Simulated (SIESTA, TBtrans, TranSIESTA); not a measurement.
# Green-function transport: 1 layer of Cu in Mo(110), on the host's in-plane sites, first of a series, part 3 of 4

How does the conductance change along a series of junctions, the first being 1 layer of Cu in Mo(110), on the host's in-plane sites? The current runs along the third cell vector; the first and last atoms are layers of the leads.

SIESTA 5.4.2, TranSIESTA 5.4.2 and TBtrans 5.4.2; LDA, numerical atomic orbitals (DZP), PseudoDojo norm-conserving files converted to PSML; Green functions with half-infinite leads (the session's first sound run).

So far, transmission at the Fermi level: step 4 (T(E) at 0 V, 14 atoms, case layers 1) 0.572; step 6 (2 layers of Cu in Mo(110), on the host's in-plane sites, case …) 0.357; step 8 (16 atoms, case layers 3) 0.379.

### 9. Self-consistent junction, 0 V, 16 atoms, case layers 4

This step: LDA, numerical atomic orbitals (DZP), PseudoDojo norm-conserving files converted to PSML; open system by non-equilibrium Green functions (TranSIESTA 5.4.2).

System of this step: 4 layers of Cu in Mo(110), on the host's in-plane sites. The cell holds 16 atoms: 12 Mo and 4 Cu. Cell: a = 3.160 Å, b = 2.737 Å, c = 33.644 Å, α = 90.0°, β = 90.0°, γ = 54.7°. Regions: left electrode layer, 4 atoms (4 Mo); scattering region, 8 atoms (4 Mo and 4 Cu); right electrode layer, 4 atoms (4 Mo). The structure's axis is c.

Changed here: layers 4.

The input, DEV.fdf:

```
SystemLabel DEV
NumberOfAtoms 16
NumberOfSpecies 2
%block ChemicalSpeciesLabel
  1 42 Mo
  2 29 Cu
%endblock ChemicalSpeciesLabel
LatticeConstant 1.0 Ang
%block LatticeVectors
  3.160000 0.000000 0.000000
  1.580000 2.234457 0.000000
  0.000000 0.000000 33.643871
%endblock LatticeVectors
AtomicCoordinatesFormat Ang
%block AtomicCoordinatesAndAtomicSpecies
  0.000000 0.000000 1.117229 1
  1.580000 0.000000 3.351686 1
  0.000000 0.000000 5.586144 1
  1.580000 0.000000 7.820601 1
  0.000000 0.000000 10.055058 1
  1.580000 0.000000 12.289516 1
  0.000000 0.000000 14.260542 2
  1.580000 0.000000 15.968138 2
  0.000000 0.000000 17.675733 2
  1.580000 0.000000 19.383329 2
  0.000000 0.000000 21.354355 1
  1.580000 0.000000 23.588813 1
  0.000000 0.000000 25.823270 1
  1.580000 0.000000 28.057727 1
  0.000000 0.000000 30.292185 1
  1.580000 0.000000 32.526642 1
%endblock AtomicCoordinatesAndAtomicSpecies
XC.Functional LDA
XC.Authors PW92
PAO.BasisSize DZP
PAO.EnergyShift 0.01 Ry
PAO.SplitNorm 0.15
Mesh.Cutoff 300 Ry
ElectronicTemperature 300 K
Spin non-polarized
MaxSCFIterations 200
SCF.MustConverge true
SCF.DM.Tolerance 0.002
SCF.H.Tolerance 0.03 eV
TS.SCF.DM.Tolerance 0.0001
TS.SCF.H.Tolerance 2.205e-04 Ry
SCF.Mixer.Method Pulay
SCF.Mixer.Weight 0.05
SCF.Mixer.History 10
WriteMullikenPop 1
%block kgrid.MonkhorstPack
  8 0 0 0.0
  0 10 0 0.0
  0 0 2 0.0
%endblock kgrid.MonkhorstPack
%block TS.Elecs
  Left
  Right
%endblock TS.Elecs
%block TS.Elec.Left
  HS ELEC.TSHS
  DM-init bulk
  chemical-potential Left
  semi-inf-direction -A3
  electrode-position 1
  bulk true
  Eta 0.0001 eV
  Out-of-core true
  tbt.Out-of-core false
%endblock TS.Elec.Left
%block TS.Elec.Right
  HS ELEC.TSHS
  DM-init bulk
  chemical-potential Right
  semi-inf-direction +A3
  electrode-position end -1
  bulk true
  Eta 0.0001 eV
  Out-of-core true
  tbt.Out-of-core false
%endblock TS.Elec.Right
%block TS.ChemPots
  Left
  Right
%endblock TS.ChemPots
%block TS.ChemPot.Left
  mu V/2
  contour.eq
    begin
      C-Left
      T-Left
    end
%endblock TS.ChemPot.Left
%block TS.Contour.C-Left
  part circle
  from -130.0 eV + V/2 to -10 kT + V/2
  points 40
  method g-legendre
%endblock TS.Contour.C-Left
%block TS.Contour.T-Left
  part tail
  from prev to inf
  points 10
  method g-fermi
%endblock TS.Contour.T-Left
%block TS.ChemPot.Right
  mu -V/2
  contour.eq
    begin
      C-Right
      T-Right
    end
%endblock TS.ChemPot.Right
%block TS.Contour.C-Right
  part circle
  from -130.0 eV - V/2 to -10 kT - V/2
  points 40
  method g-legendre
%endblock TS.Contour.C-Right
%block TS.Contour.T-Right
  part tail
  from prev to inf
  points 10
  method g-fermi
%endblock TS.Contour.T-Right
TS.Elecs.Neglect.Principal true
TS.Contours.Eq.Pole 2.5 eV
%block TS.Contours.nEq
  neq
%endblock TS.Contours.nEq
%block TS.Contour.nEq.neq
  part line
  from -|V|/2 - 5 kT to |V|/2 + 5 kT
  delta 0.02 eV
  method mid-rule
%endblock TS.Contour.nEq.neq
Diag.ParallelOverK true
SaveElectrostaticPotential true
DM.UseSaveDM true
SolutionMethod transiesta
TS.Voltage 0 eV
TS.SCF.dQ.Converge false
TS.Contours.nEq.Eta 0.005 eV
```

Started as:

```console
$ OMP_NUM_THREADS=1 mpirun -n 4 siesta DEV.fdf > s3.scf0.out
```

The log of the run:

```text
[...]
initatomlists: Number of atoms, orbitals, and projectors:     16   304   288
siesta: k-grid: Number of k-points = 93
ts: Voltage                                         =    0.0000 Volts
Attempting to read DM, EDM from TSDE file... Failed...
Attempting to read DM from file... Failed...
InitMesh: MESH = 32 x 30 x 384 = 368640
[...]
iscf     Eharris(eV)        E_KS(eV)     FreeEng(eV)     dDmax    Ef(eV) dHmax(eV)
[...]
ts-scf:   28   -50249.137800   -50249.136626   -50249.136626  0.000274 -4.783808  0.003580
[...]
ts-scf:   30   -50249.126885   -50249.128880   -50249.128880  0.000109 -4.783808  0.004860
ts-q:   131.075    55.066     0.930    55.066     0.930  0.170E-03
ts-scf:   31   -50249.130748   -50249.129744   -50249.129744  0.000096 -4.783808  0.001765
[...]
SCF Convergence by DM+H criterion
max |DM_out - DM_in|         :     0.0000956279
max |H_out - H_in|      (eV) :     0.0017651439
     Q(TS) - Q(dev)          :     0.0001697606
SCF cycle converged after 31 iterations
Total charge                  [Q]  :    244.00017
Excess charge                [dQ]  :  1.69761E-04
siesta:         Total =  -43584.240599
siesta:         Fermi =      -4.783808
Job completed
```

Wall time 10 min (4 MPI ranks of Intel Xeon Platinum 8259CL at 2.50GHz (Skylake/Cascade Lake), shared host); peak memory 1.2 GiB.

The open region is not held to a fixed charge; it ends 1.7e-4 electron over neutrality, which is small.

### 10. Transmission at zero bias, 16 atoms, case layers 4

This step: LDA, numerical atomic orbitals (DZP), PseudoDojo norm-conserving files converted to PSML; open system by non-equilibrium Green functions (TBtrans 5.4.2).

The input, TBT.fdf:

```
TS.Voltage 0 eV
%block TBT.k
  16 0 0 0.0
  0 18 0 0.0
  0 0 1 0.0
%endblock TBT.k
%block TBT.Contour.line
  from -1.02 eV to 1.02 eV
  delta 0.04 eV
  method mid-rule
%endblock TBT.Contour.line
TBT.T.Bulk true
TBT.DOS.Gf true
TBT.T.Eig 0
TBT.Elecs.Eta 0.0001 eV
%include DEV.fdf
```

Started as:

```console
$ OMP_NUM_THREADS=1 mpirun -n 4 tbtrans TBT.fdf > s3.tbt0.out
```

The log of the run:

```text
[set-up: chosen lines alone; mixer, timer, moment and ruler lines and repeats of a warning are left out throughout]
                           *  WELCOME TO TBtrans  *
reinit: Reading from file TBT.fdf
reinit: System Label: DEV
tbt: Number of transport k-points = 146
tbt: Electronic temperature (reference)             =  300.0000 K
tbt: No applied bias
tbt:           >> Electrodes <<
tbt: >> Left
tbt:   Chemical shift                               =    0.000000 eV
tbt:   Electronic temperature                       =  300.000000 K
[...]
tbt:   Chemical shift                               =    0.000000 eV
tbt:   Electronic temperature                       =  300.000000 K
tbt:   Electrode self-energy imaginary Eta          =  0.1000E-03 eV
ts:              >> TBtrans contour <<
 Left principal cell is perfect!
 Right principal cell is perfect!
Region (8): [A]-device
  [ 5 -- 12 ]
  [ 1 -- 4 ]
  [ 5 -- 8 ]
  [ 13 -- 16 ]
  [ 9 -- 12 ]
Region (3): [TRI] device region
tbt: [memory] sum of electrode and sparse: 9.016 MB
tbt: Estimated file size of DEV.TBT.nc: 8.730 MB
[...]
Currents (ensure entire Fermi function window):
Left -> Right, V [V] / I [A]:  0.00000     V /  0.00000     A
Left -> Right, V [V] / P [W]:  0.00000     V /  0.00000     W
```

It took 1.8 min on 4 MPI ranks; peak memory 0.27 GiB.

One spin. The transmission by energy, zero at the Fermi level:

energy (eV), transmission and a bar from the least value:
```
   -1.000      0.380 ############
   -0.920      0.397 ################
   -0.800      0.356 ######
   -0.760      0.366 ########
   -0.720      0.365 ########
   -0.600      0.352 #####
   -0.520      0.333 
   -0.440      0.339 ##
   -0.320      0.353 #####
   -0.240      0.349 ####
   -0.160      0.352 #####
   -0.120      0.359 #######
   -0.040      0.348 ####
    0.000      0.347 ####
    0.040      0.339 ##
    0.160      0.358 ######
    0.200      0.367 #########
    0.240      0.357 ######
    0.320      0.368 #########
    0.440      0.387 ##############
    0.520      0.391 ###############
    0.600      0.402 ##################
    0.720      0.409 ###################
    0.800      0.429 #########################
    0.920      0.444 ############################
    1.000      0.451 ##############################
```

The conductance is 0.345 G0, 0.60 times that of the case layers 1. Per area that is a resistance of 0.00264 Ω µm², or 1.83 fΩ m² once the contact resistance of the lead's 1.127 channels (thermal mean) is taken off.

### 11. The junction at zero bias, 18 atoms, case layers 5

This step: LDA, numerical atomic orbitals (DZP), PseudoDojo norm-conserving files converted to PSML; open system by non-equilibrium Green functions (TranSIESTA 5.4.2).

System of this step: 5 layers of Cu in Mo(110), on the host's in-plane sites. The cell holds 18 atoms: 13 Mo and 5 Cu. Its edges and angles: a = 3.160 Å, b = 2.737 Å, c = 37.586 Å, α = 90.0°, β = 90.0°, γ = 54.7°. Regions: left electrode layer, 4 atoms (4 Mo); scattering region, 10 atoms (5 Mo and 5 Cu); right electrode layer, 4 atoms (4 Mo). The structure's axis is c.

Changed here: layers 5.

DEV.fdf: that of step 9 with these lines changed.

```diff
@@ -1,3 +1,3 @@
 SystemLabel DEV
-NumberOfAtoms 16
+NumberOfAtoms 18
 NumberOfSpecies 2
@@ -11,3 +11,3 @@
   1.580000 2.234457 0.000000
-  0.000000 0.000000 33.643871
+  0.000000 0.000000 37.585924
 %endblock LatticeVectors
@@ -25,8 +25,10 @@
   1.580000 0.000000 19.383329 2
-  0.000000 0.000000 21.354355 1
-  1.580000 0.000000 23.588813 1
-  0.000000 0.000000 25.823270 1
-  1.580000 0.000000 28.057727 1
-  0.000000 0.000000 30.292185 1
-  1.580000 0.000000 32.526642 1
+  0.000000 0.000000 21.090924 2
+  1.580000 0.000000 23.061951 1
+  0.000000 0.000000 25.296408 1
+  1.580000 0.000000 27.530865 1
+  0.000000 0.000000 29.765323 1
+  1.580000 0.000000 31.999780 1
+  0.000000 0.000000 34.234238 1
+  1.580000 0.000000 36.468695 1
 %endblock AtomicCoordinatesAndAtomicSpecies
```

Started as:

```console
$ OMP_NUM_THREADS=1 mpirun -n 4 siesta DEV.fdf > s4.scf0.out
```

The log of the run:

```text
[...]
initatomlists: Number of atoms, orbitals, and projectors:     18   342   324
siesta: k-grid: Number of k-points = 93
ts: Voltage                                         =    0.0000 Volts
Attempting to read DM, EDM from TSDE file... Failed...
Attempting to read DM from file... Failed...
InitMesh: MESH = 32 x 30 x 432 = 414720
[...]
iscf     Eharris(eV)        E_KS(eV)     FreeEng(eV)     dDmax    Ef(eV) dHmax(eV)
[...]
ts-scf:   60   -57317.130842   -57317.131673   -57317.131673  0.000118 -4.782833  0.010233
[...]
ts-scf:   62   -57317.138934   -57317.135338   -57317.135338  0.000180 -4.782833  0.003576
ts-q:   164.077    55.066     0.929    55.066     0.929  0.315E-03
ts-scf:   63   -57317.137265   -57317.136326   -57317.136326  0.000041 -4.782833  0.001121
[...]
SCF Convergence by DM+H criterion
max |DM_out - DM_in|         :     0.0000411028
max |H_out - H_in|      (eV) :     0.0011212219
     Q(TS) - Q(dev)          :     0.0003146974
SCF cycle converged after 63 iterations
Total charge                  [Q]  :    277.00031
Excess charge                [dQ]  :  3.14697E-04
siesta:         Total =  -50652.247182
siesta:         Fermi =      -4.782833
Job completed
```

Wall time 16 min (4 MPI ranks); peak memory 1.2 GiB.

The open region is not held to a fixed charge; it ends 3.2e-4 electron over neutrality, which is small.

### 12. Transmission at zero bias, 18 atoms, case layers 5

This step: LDA, numerical atomic orbitals (DZP), PseudoDojo norm-conserving files converted to PSML; open system by non-equilibrium Green functions (TBtrans 5.4.2).

TBT.fdf is that of step 10.

Started as:

```console
$ OMP_NUM_THREADS=1 mpirun -n 4 tbtrans TBT.fdf > s4.tbt0.out
```

The log of the run:

```text
[set-up: chosen lines alone; mixer, timer, moment and ruler lines and repeats of a warning are left out throughout]
                           *  WELCOME TO TBtrans  *
reinit: Reading from file TBT.fdf
reinit: System Label: DEV
tbt: Number of transport k-points = 146
tbt: Electronic temperature (reference)             =  300.0000 K
tbt: No applied bias
tbt:           >> Electrodes <<
tbt: >> Left
tbt:   Chemical shift                               =    0.000000 eV
tbt:   Electronic temperature                       =  300.000000 K
[...]
tbt:   Electronic temperature                       =  300.000000 K
tbt:   Electrode self-energy imaginary Eta          =  0.1000E-03 eV
ts:              >> TBtrans contour <<
 Left principal cell is perfect!
 Right principal cell is perfect!
Region (10): [A]-device
  [ 5 -- 14 ]
  [ 1 -- 4 ]
  [ 5 -- 8 ]
  [ 15 -- 18 ]
  [ 12 -- 14 ]
Region (3): [TRI] device region
tbt: [memory] sum of electrode and sparse: 9.761 MB
tbt: Estimated file size of DEV.TBT.nc: 9.810 MB
[...]
Currents (ensure entire Fermi function window):
Left -> Right, V [V] / I [A]:  0.00000     V /  0.00000     A
Left -> Right, V [V] / P [W]:  0.00000     V /  0.00000     W
```

The job ended after 1.9 min (4 MPI ranks; peak memory 0.24 GiB).

One spin. The transmission by energy, zero at the Fermi level:

energy (eV), transmission and a bar from the least value:
```
   -1.000      0.354 ########
   -0.920      0.353 ########
   -0.800      0.332 ##
   -0.720      0.337 ###
   -0.600      0.347 ######
   -0.520      0.340 ####
   -0.440      0.330 #
   -0.320      0.330 #
   -0.240      0.325 
   -0.160      0.368 ############
   -0.040      0.371 #############
    0.000      0.385 ################
    0.040      0.392 ##################
    0.080      0.394 ###################
    0.160      0.367 ###########
    0.240      0.343 #####
    0.320      0.355 ########
    0.400      0.413 ########################
    0.440      0.408 #######################
    0.520      0.407 ######################
    0.600      0.413 ########################
    0.720      0.427 ############################
    0.800      0.423 ###########################
    0.920      0.435 ##############################
    1.000      0.430 #############################
```

The conductance is 0.382 G0, 0.67 times that of the case layers 1. Per area that is a resistance of 0.00238 Ω µm², or 1.57 fΩ m² once the contact resistance of the lead's 1.127 channels (thermal mean) is taken off.

### 13. Self-consistent junction, 0 V, 18 atoms, case layers 6

This step: LDA, numerical atomic orbitals (DZP), PseudoDojo norm-conserving files converted to PSML; open system by non-equilibrium Green functions (TranSIESTA 5.4.2).

System of this step: 6 layers of Cu in Mo(110), on the host's in-plane sites. The cell holds 18 atoms: 12 Mo and 6 Cu. Its edges and angles: a = 3.160 Å, b = 2.737 Å, c = 37.059 Å, α = 90.0°, β = 90.0°, γ = 54.7°. Regions: left electrode layer, 4 atoms (4 Mo); scattering region, 10 atoms (4 Mo and 6 Cu); right electrode layer, 4 atoms (4 Mo). The structure's axis is c.

Changed here: layers 6.

DEV.fdf: that of step 11 with these lines changed.

```diff
@@ -11,3 +11,3 @@
   1.580000 2.234457 0.000000
-  0.000000 0.000000 37.585924
+  0.000000 0.000000 37.059062
 %endblock LatticeVectors
@@ -26,9 +26,9 @@
   0.000000 0.000000 21.090924 2
-  1.580000 0.000000 23.061951 1
-  0.000000 0.000000 25.296408 1
-  1.580000 0.000000 27.530865 1
-  0.000000 0.000000 29.765323 1
-  1.580000 0.000000 31.999780 1
-  0.000000 0.000000 34.234238 1
-  1.580000 0.000000 36.468695 1
+  1.580000 0.000000 22.798520 2
+  0.000000 0.000000 24.769546 1
+  1.580000 0.000000 27.004003 1
+  0.000000 0.000000 29.238461 1
+  1.580000 0.000000 31.472918 1
+  0.000000 0.000000 33.707376 1
+  1.580000 0.000000 35.941833 1
 %endblock AtomicCoordinatesAndAtomicSpecies
```

Started as:

```console
$ OMP_NUM_THREADS=1 mpirun -n 4 siesta DEV.fdf > s5.scf0.out
```

The log of the run:

```text
[...]
initatomlists: Number of atoms, orbitals, and projectors:     18   342   324
siesta: k-grid: Number of k-points = 93
ts: Voltage                                         =    0.0000 Volts
Attempting to read DM, EDM from TSDE file... Failed...
Attempting to read DM from file... Failed...
InitMesh: MESH = 32 x 30 x 432 = 414720
[...]
iscf     Eharris(eV)        E_KS(eV)     FreeEng(eV)     dDmax    Ef(eV) dHmax(eV)
[...]
ts-scf:   57   -60557.195981   -60557.189152   -60557.189152  0.000143 -4.787544  0.001786
[...]
ts-scf:   59   -60557.189923   -60557.189999   -60557.189999  0.000138 -4.787544  0.002787
ts-q:   169.077    55.066     0.929    55.066     0.929 -0.464E-04
ts-scf:   60   -60557.186086   -60557.188073   -60557.188073  0.000047 -4.787544  0.000938
[...]
SCF Convergence by DM+H criterion
max |DM_out - DM_in|         :     0.0000474336
max |H_out - H_in|      (eV) :     0.0009376714
     Q(TS) - Q(dev)          :    -0.0000463810
SCF cycle converged after 60 iterations
Total charge                  [Q]  :    281.99995
Excess charge                [dQ]  : -4.63810E-05
siesta:         Total =  -53892.298929
siesta:         Fermi =      -4.787544
Job completed
```

Elapsed: 14 min, on 4 MPI ranks; peak memory 1.2 GiB.

The open region is not held to a fixed charge; it ends 4.6e-5 electron under neutrality, which is small.

### 14. Transmission at zero bias, 18 atoms, case layers 6

This step: LDA, numerical atomic orbitals (DZP), PseudoDojo norm-conserving files converted to PSML; open system by non-equilibrium Green functions (TBtrans 5.4.2).

TBT.fdf is that of step 12.

Started as:

```console
$ OMP_NUM_THREADS=1 mpirun -n 4 tbtrans TBT.fdf > s5.tbt0.out
```

The log of the run:

```text
[set-up: chosen lines alone; mixer, timer, moment and ruler lines and repeats of a warning are left out throughout]
                           *  WELCOME TO TBtrans  *
reinit: Reading from file TBT.fdf
reinit: System Label: DEV
tbt: Number of transport k-points = 146
tbt: Electronic temperature (reference)             =  300.0000 K
tbt: No applied bias
tbt:           >> Electrodes <<
tbt: >> Left
tbt:   Chemical shift                               =    0.000000 eV
tbt:   Electronic temperature                       =  300.000000 K
[...]
tbt:   Electronic temperature                       =  300.000000 K
tbt:   Electrode self-energy imaginary Eta          =  0.1000E-03 eV
ts:              >> TBtrans contour <<
 Left principal cell is perfect!
 Right principal cell is perfect!
Region (10): [A]-device
  [ 5 -- 14 ]
  [ 1 -- 4 ]
  [ 5 -- 8 ]
  [ 15 -- 18 ]
  [ 11 -- 14 ]
Region (3): [TRI] device region
tbt: [memory] sum of electrode and sparse: 9.596 MB
tbt: Estimated file size of DEV.TBT.nc: 9.810 MB
[...]
Currents (ensure entire Fermi function window):
Left -> Right, V [V] / I [A]:  0.00000     V /  0.00000     A
Left -> Right, V [V] / P [W]:  0.00000     V /  0.00000     W
```

It took 93 s on 4 MPI ranks; peak memory 0.22 GiB.

One spin. Transmission against energy, zero at the Fermi level:

| energy (eV) | transmission |
| --- | --- |
| -1.000 | 0.338 |
| -0.920 | 0.344 |
| -0.880 | 0.354 |
| -0.840 | 0.355 |
| -0.800 | 0.344 |
| -0.720 | 0.327 |
| -0.640 | 0.318 |
| -0.600 | 0.319 |
| -0.520 | 0.309 |
| -0.440 | 0.309 |
| -0.360 | 0.296 |
| -0.320 | 0.302 |
| -0.240 | 0.301 |
| -0.160 | 0.322 |
| -0.120 | 0.336 |
| -0.040 | 0.333 |
| 0.000 | 0.335 |
| 0.040 | 0.336 |
| 0.120 | 0.348 |
| 0.160 | 0.365 |
| 0.240 | 0.368 |
| 0.320 | 0.366 |
| 0.360 | 0.370 |
| 0.440 | 0.400 |
| 0.520 | 0.423 |
| 0.560 | 0.435 |
| 0.600 | 0.428 |
| 0.640 | 0.430 |
| 0.720 | 0.428 |
| 0.800 | 0.426 |
| 0.880 | 0.437 |
| 0.920 | 0.448 |
| 1.000 | 0.451 |

The conductance is 0.335 G0, 0.59 times that of the case layers 1. Per area that is a resistance of 0.00272 Ω µm², or 1.91 fΩ m² once the contact resistance of the lead's 1.127 channels (thermal mean) is taken off.

### 15. The series

This step: conductance over a series of junctions (SIESTA post-processed).

The members are gathered to read the trend.

Conductance against layers:

| layers | conductance (G0 = 2e²/h, a cell) |
| --- | --- |
| 1.00 | 0.572 |
| 2.00 | 0.357 |
| 3.00 | 0.371 |
| 4.00 | 0.345 |
| 5.00 | 0.382 |
| 6.00 | 0.335 |

[end of part 3 of 4]

[Logs are printed without paths, hosts, clocks, repeated set-up lines and the standing remarks that a program may print on its own settings, such as how far it seeks lower states.]

[Hosts, paths, dates, database ids (printed as entryN), source tags and the programs' standing remarks are cut or masked in the printed files.]

[The hand estimate by Mott's formula is printed only where it lies within 25 % of the full integral.]
